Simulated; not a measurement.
# Photoemission of amorphous Ge, part 2 of 6

Aim: make a small model of amorphous Ge and see how disorder spreads its core levels and valence spectrum.

DFT, PBEsol, plane-wave PAW, default files, scalar-relativistic.

So far: The starting structure; Relaxation.

### 3. Dynamics at 2200 K

A short run with the thermostat set to 2200 K, starting from rest and too brief to equilibrate, lets the random network rearrange; the cutoff and mesh are cut down, since only a plausible structure is wanted.

input.yaml

```yaml
crystal:
  lattice:
    - [8.9779155195, 0.0, 0.0]
    - [0.0, 8.9779155195, 0.0]
    - [0.0, 0.0, 8.9779155195]
  atoms:
    - { symbol: Ge, position: [0.2120126434, 0.3184423889, 0.7953705963] }
    - { symbol: Ge, position: [0.0282539295, 0.5481056123, 0.755421027] }
    - { symbol: Ge, position: [0.136463499, 0.0870820041, 0.2812164615] }
    - { symbol: Ge, position: [0.592957432, 0.4716378584, 0.0454592307] }
    - { symbol: Ge, position: [0.5006470355, 0.5999097078, 0.3834400382] }
    - { symbol: Ge, position: [0.6343998138, 0.9777659653, 0.7119341866] }
    - { symbol: Ge, position: [0.6054744914, 0.243495536, 0.3973903879] }
    - { symbol: Ge, position: [0.4361757137, 0.8289032323, 0.5451175766] }
    - { symbol: Ge, position: [0.6202794695, 0.1745907296, 0.0768894151] }
    - { symbol: Ge, position: [0.1836711737, 0.8273871011, 0.7171170659] }
    - { symbol: Ge, position: [0.7565854377, 0.6789803572, 0.4360825969] }
    - { symbol: Ge, position: [0.5606183491, 0.5232011038, 0.7228913424] }
    - { symbol: Ge, position: [0.7795868486, 0.7032051749, 0.7542613052] }
    - { symbol: Ge, position: [0.404892908, 0.3789892889, 0.2323547306] }
    - { symbol: Ge, position: [0.4956043431, 0.7806405128, 0.84572388] }
    - { symbol: Ge, position: [0.1653707723, 0.1054490287, 0.5907797947] }
    - { symbol: Ge, position: [-0.010507818, 0.4142271785, 0.498988895] }
    - { symbol: Ge, position: [0.42416597, 1.0436517667, 0.2213585963] }
    - { symbol: Ge, position: [-0.018009622, 0.38165661, -0.0131838358] }
    - { symbol: Ge, position: [0.6390503608, 0.247876133, 0.7965925249] }
    - { symbol: Ge, position: [0.8584013123, 0.082497566, 0.2121910427] }
    - { symbol: Ge, position: [0.5519868234, 0.7646301684, 0.1525103083] }
    - { symbol: Ge, position: [0.9396761546, 0.9544318015, 0.7593876757] }
    - { symbol: Ge, position: [0.9207440381, 0.2528584754, 0.7238193163] }
    - { symbol: Ge, position: [0.4278847604, 0.2848302042, 0.621378792] }
    - { symbol: Ge, position: [0.3442415406, 0.0554647804, 0.8317268317] }
    - { symbol: Ge, position: [0.655081786, 0.9526866098, 0.3807576396] }
    - { symbol: Ge, position: [1.0881455272, 1.0690172916, 0.9941501907] }
    - { symbol: Ge, position: [0.8078337671, 0.3909553346, 0.2596155549] }
    - { symbol: Ge, position: [0.112053343, 0.3692267963, 0.2418018981] }
kpoints:
  mp_grid: { grid: [1, 1, 1] }
scf:
  occupations: { method: fermi_dirac, width: 0.1 }
  n_extra_bands: 21
hamiltonian:
  xc: pbesol
  pseudopotentials: { kind: paw }
output:
  forces: true
basis:
  ecutwfc: 320
md:
  timestep: 2.5
  n_steps: 150
  ensemble: nvt_langevin
  temperature: 2200
  seed: 0
```

Started as:

```console
> dft run input.yaml --threads 4 --pin off --max-ram 20480MiB --backend cpu --events-out ev --progress --plain --runs-dir out
```

Numbers of over 12 decimals in the logs are rounded to 6 here.

What it wrote:

```text
Warning: md: disabling space-group detection — thermal motion breaks the input geometry's symmetry, so no spatial operation reduces the k-mesh or symmetrises the density; time reversal is kept, so that k and −k are solved as one point where they differ and the mesh holds both, and exact exchange and, on two spinor components, a DFT+U term hold to it where the run has them: on two components no moment then forms, and  [...]
[...]
Crystal: 30 atoms, lattice volume = 723.647 Å³
Basis set: ecut = 320 eV, 9435 PW (Γ), exchange–correlation on 108×108×108 points (8 copies of the dense FFT grid, shifted against one another)
Bands: 231, of which v1, the nominal top of the filled ones, is band 210 counted from 1 (209 counted from 0)
Symmetry: 1 space group operations
k-points: 1
[...]
SCF iter   1: F=—  HF=-127600.797234 eV  |F-HF|=—  |Δ(HF+E_count)|=         —  Δρ=7.96e-3  dr2=1.37e0  ethr=1.77e-3  ⟨swp⟩=5.0  Hψ=774  notcnv=0
[...]
SCF iter  13: F=-127600.346636 eV  HF=-127600.346636 eV  |F-HF|=1.44e-8  |Δ(HF+E_count)|=   5.27e-8  Δρ=6.79e-7  dr2=1.35e-8  ethr=7.14e-12  ⟨swp⟩=4.0  Hψ=708  notcnv=0
SCF 1 converged in 13 iterations: F = -127600.346636 eV  dr2 = 1.35e-8
[...]
md step     0: t =     0.00 fs  T =     0.0 K  F+E_penalty+E_count = -127600.34663555 eV  E_kin = 0.000000 eV  (13 SCF iters)
[...]
SCF iter   6: F=-127600.346948 eV  HF=-127600.346948 eV  |F-HF|=8.82e-9  |Δ(HF+E_count)|=   2.84e-9  Δρ=1.18e-6  dr2=1.64e-8  ethr=7.14e-12  ⟨swp⟩=4.0  Hψ=716  notcnv=0
SCF 2 converged in 6 iterations: F = -127600.346948 eV  dr2 = 1.64e-8
md step     1: t =     2.50 fs  T =   115.8 K  F+E_penalty+E_count = -127600.34694797 eV  E_kin = 0.449075 eV  (6 SCF iters)
[...]
SCF iter   7: F=-127600.344405 eV  HF=-127600.344405 eV  |F-HF|=1.52e-8  |Δ(HF+E_count)|=   2.01e-9  Δρ=1.18e-6  dr2=2.41e-8  ethr=7.14e-12  ⟨swp⟩=3.0  Hψ=741  notcnv=0
SCF 3 converged in 7 iterations: F = -127600.344405 eV  dr2 = 2.41e-8
md step     2: t =     5.00 fs  T =   245.0 K  F+E_penalty+E_count = -127600.34440497 eV  E_kin = 0.950130 eV  (7 SCF iters)
[... from here on, the SCF cycles and remarks between the steps are left out ...]
md step     3: t =     7.50 fs  T =   346.7 K  F+E_penalty+E_count = -127600.33464421 eV  E_kin = 1.344399 eV  (8 SCF iters)
md step     4: t =    10.00 fs  T =   404.6 K  F+E_penalty+E_count = -127600.31347691 eV  E_kin = 1.568823 eV  (7 SCF iters)
md step     5: t =    12.50 fs  T =   460.6 K  F+E_penalty+E_count = -127600.27935768 eV  E_kin = 1.785980 eV  (6 SCF iters)
md step     6: t =    15.00 fs  T =   577.0 K  F+E_penalty+E_count = -127600.23047750 eV  E_kin = 2.237574 eV  (7 SCF iters)
md step     7: t =    17.50 fs  T =   654.2 K  F+E_penalty+E_count = -127600.16436996 eV  E_kin = 2.536984 eV  (7 SCF iters)
md step     8: t =    20.00 fs  T =   659.3 K  F+E_penalty+E_count = -127600.08368608 eV  E_kin = 2.556542 eV  (6 SCF iters)
md step     9: t =    22.50 fs  T =   720.9 K  F+E_penalty+E_count = -127599.99460445 eV  E_kin = 2.795567 eV  (6 SCF iters)
md step    10: t =    25.00 fs  T =   894.5 K  F+E_penalty+E_count = -127599.89837895 eV  E_kin = 3.468606 eV  (8 SCF iters)
md step    11: t =    27.50 fs  T =   938.3 K  F+E_penalty+E_count = -127599.78761030 eV  E_kin = 3.638516 eV  (6 SCF iters)
md step    12: t =    30.00 fs  T =   973.6 K  F+E_penalty+E_count = -127599.65492914 eV  E_kin = 3.775350 eV  (6 SCF iters)
md step    13: t =    32.50 fs  T =  1023.3 K  F+E_penalty+E_count = -127599.51102968 eV  E_kin = 3.968210 eV  (6 SCF iters)
md step    14: t =    35.00 fs  T =   957.6 K  F+E_penalty+E_count = -127599.36555625 eV  E_kin = 3.713534 eV  (6 SCF iters)
md step    15: t =    37.50 fs  T =  1081.5 K  F+E_penalty+E_count = -127599.21673981 eV  E_kin = 4.193703 eV  (6 SCF iters)
md step    16: t =    40.00 fs  T =  1092.0 K  F+E_penalty+E_count = -127599.06698957 eV  E_kin = 4.234394 eV  (6 SCF iters)
md step    17: t =    42.50 fs  T =  1180.0 K  F+E_penalty+E_count = -127598.91973698 eV  E_kin = 4.575725 eV  (6 SCF iters)
md step    18: t =    45.00 fs  T =  1106.8 K  F+E_penalty+E_count = -127598.77267787 eV  E_kin = 4.292036 eV  (6 SCF iters)
md step    19: t =    47.50 fs  T =  1002.5 K  F+E_penalty+E_count = -127598.62245168 eV  E_kin = 3.887491 eV  (6 SCF iters)
md step    20: t =    50.00 fs  T =  1005.5 K  F+E_penalty+E_count = -127598.47281253 eV  E_kin = 3.899054 eV  (8 SCF iters)
md step    21: t =    52.50 fs  T =   956.3 K  F+E_penalty+E_count = -127598.33499968 eV  E_kin = 3.708528 eV  (6 SCF iters)
md step    22: t =    55.00 fs  T =   971.5 K  F+E_penalty+E_count = -127598.21136091 eV  E_kin = 3.767359 eV  (6 SCF iters)
md step    23: t =    57.50 fs  T =   994.2 K  F+E_penalty+E_count = -127598.08736058 eV  E_kin = 3.855181 eV  (6 SCF iters)
md step    24: t =    60.00 fs  T =   902.8 K  F+E_penalty+E_count = -127597.95658447 eV  E_kin = 3.500895 eV  (6 SCF iters)
md step    25: t =    62.50 fs  T =   956.2 K  F+E_penalty+E_count = -127597.83735230 eV  E_kin = 3.707843 eV  (6 SCF iters)
md step    26: t =    65.00 fs  T =   879.4 K  F+E_penalty+E_count = -127597.72564259 eV  E_kin = 3.410028 eV  (6 SCF iters)
md step    27: t =    67.50 fs  T =   933.2 K  F+E_penalty+E_count = -127597.61541250 eV  E_kin = 3.618724 eV  (6 SCF iters)
md step    28: t =    70.00 fs  T =  1019.7 K  F+E_penalty+E_count = -127597.51934364 eV  E_kin = 3.954223 eV  (6 SCF iters)
md step    29: t =    72.50 fs  T =   971.8 K  F+E_penalty+E_count = -127597.42868361 eV  E_kin = 3.768494 eV  (6 SCF iters)
md step    30: t =    75.00 fs  T =   958.0 K  F+E_penalty+E_count = -127597.34028811 eV  E_kin = 3.714979 eV  (7 SCF iters)
md step    31: t =    77.50 fs  T =   997.0 K  F+E_penalty+E_count = -127597.26825124 eV  E_kin = 3.866094 eV  (6 SCF iters)
md step    32: t =    80.00 fs  T =  1007.4 K  F+E_penalty+E_count = -127597.21119016 eV  E_kin = 3.906396 eV  (6 SCF iters)
md step    33: t =    82.50 fs  T =   980.5 K  F+E_penalty+E_count = -127597.16725974 eV  E_kin = 3.802277 eV  (6 SCF iters)
md step    34: t =    85.00 fs  T =  1111.4 K  F+E_penalty+E_count = -127597.13456738 eV  E_kin = 4.309868 eV  (6 SCF iters)
md step    35: t =    87.50 fs  T =  1328.9 K  F+E_penalty+E_count = -127597.08899874 eV  E_kin = 5.153018 eV  (6 SCF iters)
md step    36: t =    90.00 fs  T =  1452.7 K  F+E_penalty+E_count = -127597.02635429 eV  E_kin = 5.633237 eV  (6 SCF iters)
md step    37: t =    92.50 fs  T =  1452.7 K  F+E_penalty+E_count = -127596.96932540 eV  E_kin = 5.633419 eV  (6 SCF iters)
md step    38: t =    95.00 fs  T =  1435.4 K  F+E_penalty+E_count = -127596.94664908 eV  E_kin = 5.566023 eV  (6 SCF iters)
md step    39: t =    97.50 fs  T =  1358.7 K  F+E_penalty+E_count = -127596.96100000 eV  E_kin = 5.268706 eV  (6 SCF iters)
[...]
md step    75: t =   187.50 fs  T =  1650.0 K  F+E_penalty+E_count = -127594.31586464 eV  E_kin = 6.398546 eV  (6 SCF iters)
md step    76: t =   190.00 fs  T =  1667.3 K  F+E_penalty+E_count = -127594.17832856 eV  E_kin = 6.465262 eV  (6 SCF iters)
md step    77: t =   192.50 fs  T =  1806.5 K  F+E_penalty+E_count = -127594.05892412 eV  E_kin = 7.005387 eV  (6 SCF iters)
md step    78: t =   195.00 fs  T =  1802.3 K  F+E_penalty+E_count = -127593.92261950 eV  E_kin = 6.989098 eV  (6 SCF iters)
md step    79: t =   197.50 fs  T =  1853.0 K  F+E_penalty+E_count = -127593.75468204 eV  E_kin = 7.185628 eV  (6 SCF iters)
md step    80: t =   200.00 fs  T =  1873.0 K  F+E_penalty+E_count = -127593.56427199 eV  E_kin = 7.263180 eV  (7 SCF iters)
md step    81: t =   202.50 fs  T =  1898.1 K  F+E_penalty+E_count = -127593.38610896 eV  E_kin = 7.360339 eV  (6 SCF iters)
md step    82: t =   205.00 fs  T =  1801.8 K  F+E_penalty+E_count = -127593.23359844 eV  E_kin = 6.986877 eV  (6 SCF iters)
md step    83: t =   207.50 fs  T =  1608.6 K  F+E_penalty+E_count = -127593.12217544 eV  E_kin = 6.237942 eV  (5 SCF iters)
md step    84: t =   210.00 fs  T =  1559.3 K  F+E_penalty+E_count = -127593.04515052 eV  E_kin = 6.046805 eV  (6 SCF iters)
md step    85: t =   212.50 fs  T =  1528.8 K  F+E_penalty+E_count = -127592.99205339 eV  E_kin = 5.928261 eV  (6 SCF iters)
SCF iter   1: F=—  HF=-127592.933508 eV  |F-HF|=—  |Δ(HF+E_count)|=         —  Δρ=1.95e-4  dr2=2.82e-4  ethr=7.44e-7  ⟨swp⟩=5.0  Hψ=812  notcnv=0
[...]
SCF iter   6: F=-127592.933720 eV  HF=-127592.933720 eV  |F-HF|=1.82e-9  |Δ(HF+E_count)|=   2.92e-9  Δρ=7.83e-7  dr2=8.29e-9  ethr=7.14e-12  ⟨swp⟩=4.0  Hψ=703  notcnv=0
SCF 87 converged in 6 iterations: F = -127592.933720 eV  dr2 = 8.29e-9
md step    86: t =   215.00 fs  T =  1680.9 K  F+E_penalty+E_count = -127592.93372048 eV  E_kin = 6.518078 eV  (6 SCF iters)
SCF iter   1: F=—  HF=-127592.854453 eV  |F-HF|=—  |Δ(HF+E_count)|=         —  Δρ=1.79e-4  dr2=2.77e-4  ethr=6.71e-7  ⟨swp⟩=5.0  Hψ=858  notcnv=0
[...]
SCF iter   3: F=—  HF=-127592.854123 eV  |F-HF|=—  |Δ(HF+E_count)|
```

The job ended after 6.9 min (4 threads of Arm Neoverse V1, shared host; peak memory 0.68 GiB).

Rows from the run:

| time (fs) | T (K) | potential (meV/atom) |
| --- | --- | --- |
| 0.0 | 0 | 0.0 |
| 25.0 | 894 | 14.9 |
| 50.0 | 1005 | 62.5 |
| 75.0 | 958 | 100.2 |
| 100.0 | 1536 | 112.2 |
| 125.0 | 1580 | 149.3 |
| 150.0 | 1571 | 186.5 |
| 175.0 | 1842 | 178.4 |
| 200.0 | 1873 | 226.1 |
| 225.0 | 1548 | 253.8 |
| 250.0 | 1968 | 243.5 |
| 275.0 | 1730 | 241.5 |
| 300.0 | 2011 | 246.7 |
| 325.0 | 2392 | 208.7 |
| 350.0 | 2092 | 219.9 |
| 375.0 | 1727 | 261.3 |

Mean square displacement at the end: Ge 0.84 Å².

Positions (Å) and forces (eV/Å) at 375.0 fs:

```xyz
30
Lattice="8.978 0.000 0.000 0.000 8.978 0.000 0.000 0.000 8.978" Properties=species:S:1:pos:R:3:forces:R:3 pbc="T T T"
Ge    2.204    3.804    7.596    1.357    0.702   -0.475
Ge    0.252    5.387    6.783    1.225   -0.489    0.169
Ge    1.440    0.877    2.273   -0.300    0.131    0.039
Ge    5.663    4.437    0.549    0.169    0.178    0.597
Ge    4.755    5.423    3.247    0.744    0.326   -0.126
Ge    5.845    9.330    5.816    0.699    1.968    1.676
Ge    6.445    2.683    2.867    1.769    1.156    0.586
Ge    4.407    8.330    4.090   -0.750   -0.982   -1.578
Ge    6.929    2.050    0.192   -0.704   -0.265    1.375
Ge    1.776    7.584    6.573    0.212    0.240    0.052
Ge    6.829    7.076    4.563   -0.627   -0.130    0.081
Ge    4.903    4.355    6.990   -1.399    1.569   -1.284
Ge    6.949    5.876    7.504   -1.104    0.158   -0.713
Ge    4.159    2.790    2.179   -1.388    0.373   -0.296
Ge    4.718    7.448    6.643   -0.911   -1.521    1.379
Ge    1.107    0.619    4.832    0.580    0.117    0.197
Ge   -0.248    3.497    3.336    1.076   -0.921   -0.048
Ge    3.947    9.236    1.399    0.193    0.442    0.686
Ge    0.117    3.127   -0.164   -0.420    0.301    0.090
Ge    6.340    2.579    6.958    1.216   -1.279   -1.447
Ge    7.775   -0.330    0.432    0.145    0.008    0.512
Ge    5.421    7.295    0.529    0.335    0.067   -0.259
Ge    8.024    8.061    6.538    0.429    0.787    0.622
Ge    9.480    2.828    6.114   -1.518   -0.240   -1.246
Ge    4.471    2.556    4.766    0.261    0.946    0.018
Ge    3.180    1.387    6.681    1.935    0.289   -1.069
Ge    6.382    9.323    2.655   -0.076   -2.187   -0.494
Ge   10.105    9.886    7.717   -1.925   -1.000    0.676
Ge    7.417    5.532    2.907   -0.864   -0.257   -0.985
Ge    1.659    3.460    1.657   -0.362   -0.488    1.264
```

From the last frames. Table of pair distribution g(r), Ge–Ge by r; read off at these points:

| r (Å) | pair distribution g(r), Ge–Ge |
| --- | --- |
| 0.04 | 0 |
| 0.26 | 0 |
| 0.41 | 0 |
| 0.64 | 0 |
| 0.86 | 0 |
| 1.09 | 0 |
| 1.24 | 0 |
| 1.46 | 0 |
| 1.69 | 0 |
| 1.91 | 0 |
| 2.06 | 0 |
| 2.29 | 0.367 |
| 2.44 | 1.87 |
| 2.51 | 1.49 |
| 2.66 | 3.22 |
| 2.89 | 1.64 |
| 3.11 | 1.19 |
| 3.34 | 0.900 |
| 3.49 | 0.579 |
| 3.71 | 0.573 |
| 3.94 | 1.36 |
| 4.09 | 0.855 |
| 4.24 | 1.47 |
| 4.31 | 0.963 |
| 4.54 | 0.777 |
| 4.76 | 1.48 |
| 4.91 | 0.999 |
| 5.14 | 0.905 |
| 5.36 | 1.24 |
| 5.59 | 0.970 |
| 5.74 | 0.752 |
| 5.96 | 0.942 |

Beyond half the shortest lattice vector, 4.5 Å, g(r) counts periodic images.

Numbers from this step:

- free energy: -127592.5067 eV
- energy at zero smearing: -127592.3307 eV
- smearing term TS: 0.3520 eV
- Fermi energy: 7.308 eV
- gap by band count: 0.1947 eV

(Continued in part 3 of 6.)

[Logs are printed without paths, hosts, clocks, repeated set-up lines and the standing remarks that a program may print on its own settings, such as how far it seeks lower states.]

[Hosts, paths, dates, database ids (printed as entryN), source tags and the programs' standing remarks are cut or masked in the printed files.]

[Maps of the electrostatic potential energy from the program leave out the sawtooth potential of an applied field or a dipole correction, so their vacuum need not be flat; work functions include it.]
